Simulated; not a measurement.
Computed results, one entry a study.

**Random alloy of the zinc-blende GaP-InP line, x = 0.375 (64 atoms): support functions against a reference**

The cell holds 64 atoms: 20 Ga, 32 P and 12 In. Cell: a = 11.357 Å, b = 11.357 Å, c = 11.357 Å, α = 90.0°, β = 90.0°, γ = 90.0°. It derives from GaP (zinc-blende GaP-InP) and InP, repeated 2×2×2. zinc-blende GaP-InP: 64 atoms, 12 of 32 Ga sites given to In at random, cell and internal coordinates interpolated linearly between the end members (Vegard's rule); not relaxed, displaced by a Gaussian of 0.02 A. Lattice constants are starting values near those of PBE.

- method: Kohn-Sham DFT, PBE, PAW (set soft_2), plane waves (and 3 further levels or steps)
- program: unnamed code
- settings of one run: cutoff 420 eV, 1×1×1 k-mesh, Gaussian occupations, smearing width 0.025 eV, threads 4, repeats 1×1×1, PAW set soft 2
- cost: 12 runs, 41 min in all on 4 threads of Arm Neoverse V1, shared host (the runs of this entry)
- notes: One k-point samples the zone, so gaps and level spacings can miss the band edges. The geometry was built by rule, was displaced at random and isn’t relaxed at this level: its force components are 0.66 eV/Å r.m.s. The host structure and its lattice constant were typed by rule, without a check against the phase diagram.
- free energy per atom: -2609.8433 eV/atom
- density: 4.266 g/cm³
- pressure: 1.212 GPa
- r.m.s. force component: 0.6642 eV/Å
- spacing of highest filled and lowest empty level: 0.9347 eV
- wall time of the 11 DFT runs: 41 min

Against plane waves at 750 eV, the forces differ by 0.20 meV/Å (0.030 %) with support functions medium, and by 0.015 meV/Å in the closest run (support functions high). At 64 atoms the fastest of the runs at a preset level, support functions medium, takes 4.5 times the time of plane waves, in 18 SCF cycles against 8.

[Hosts, paths, dates, database ids (printed as entryN), source tags and the programs' standing remarks are cut or masked in the printed files.]
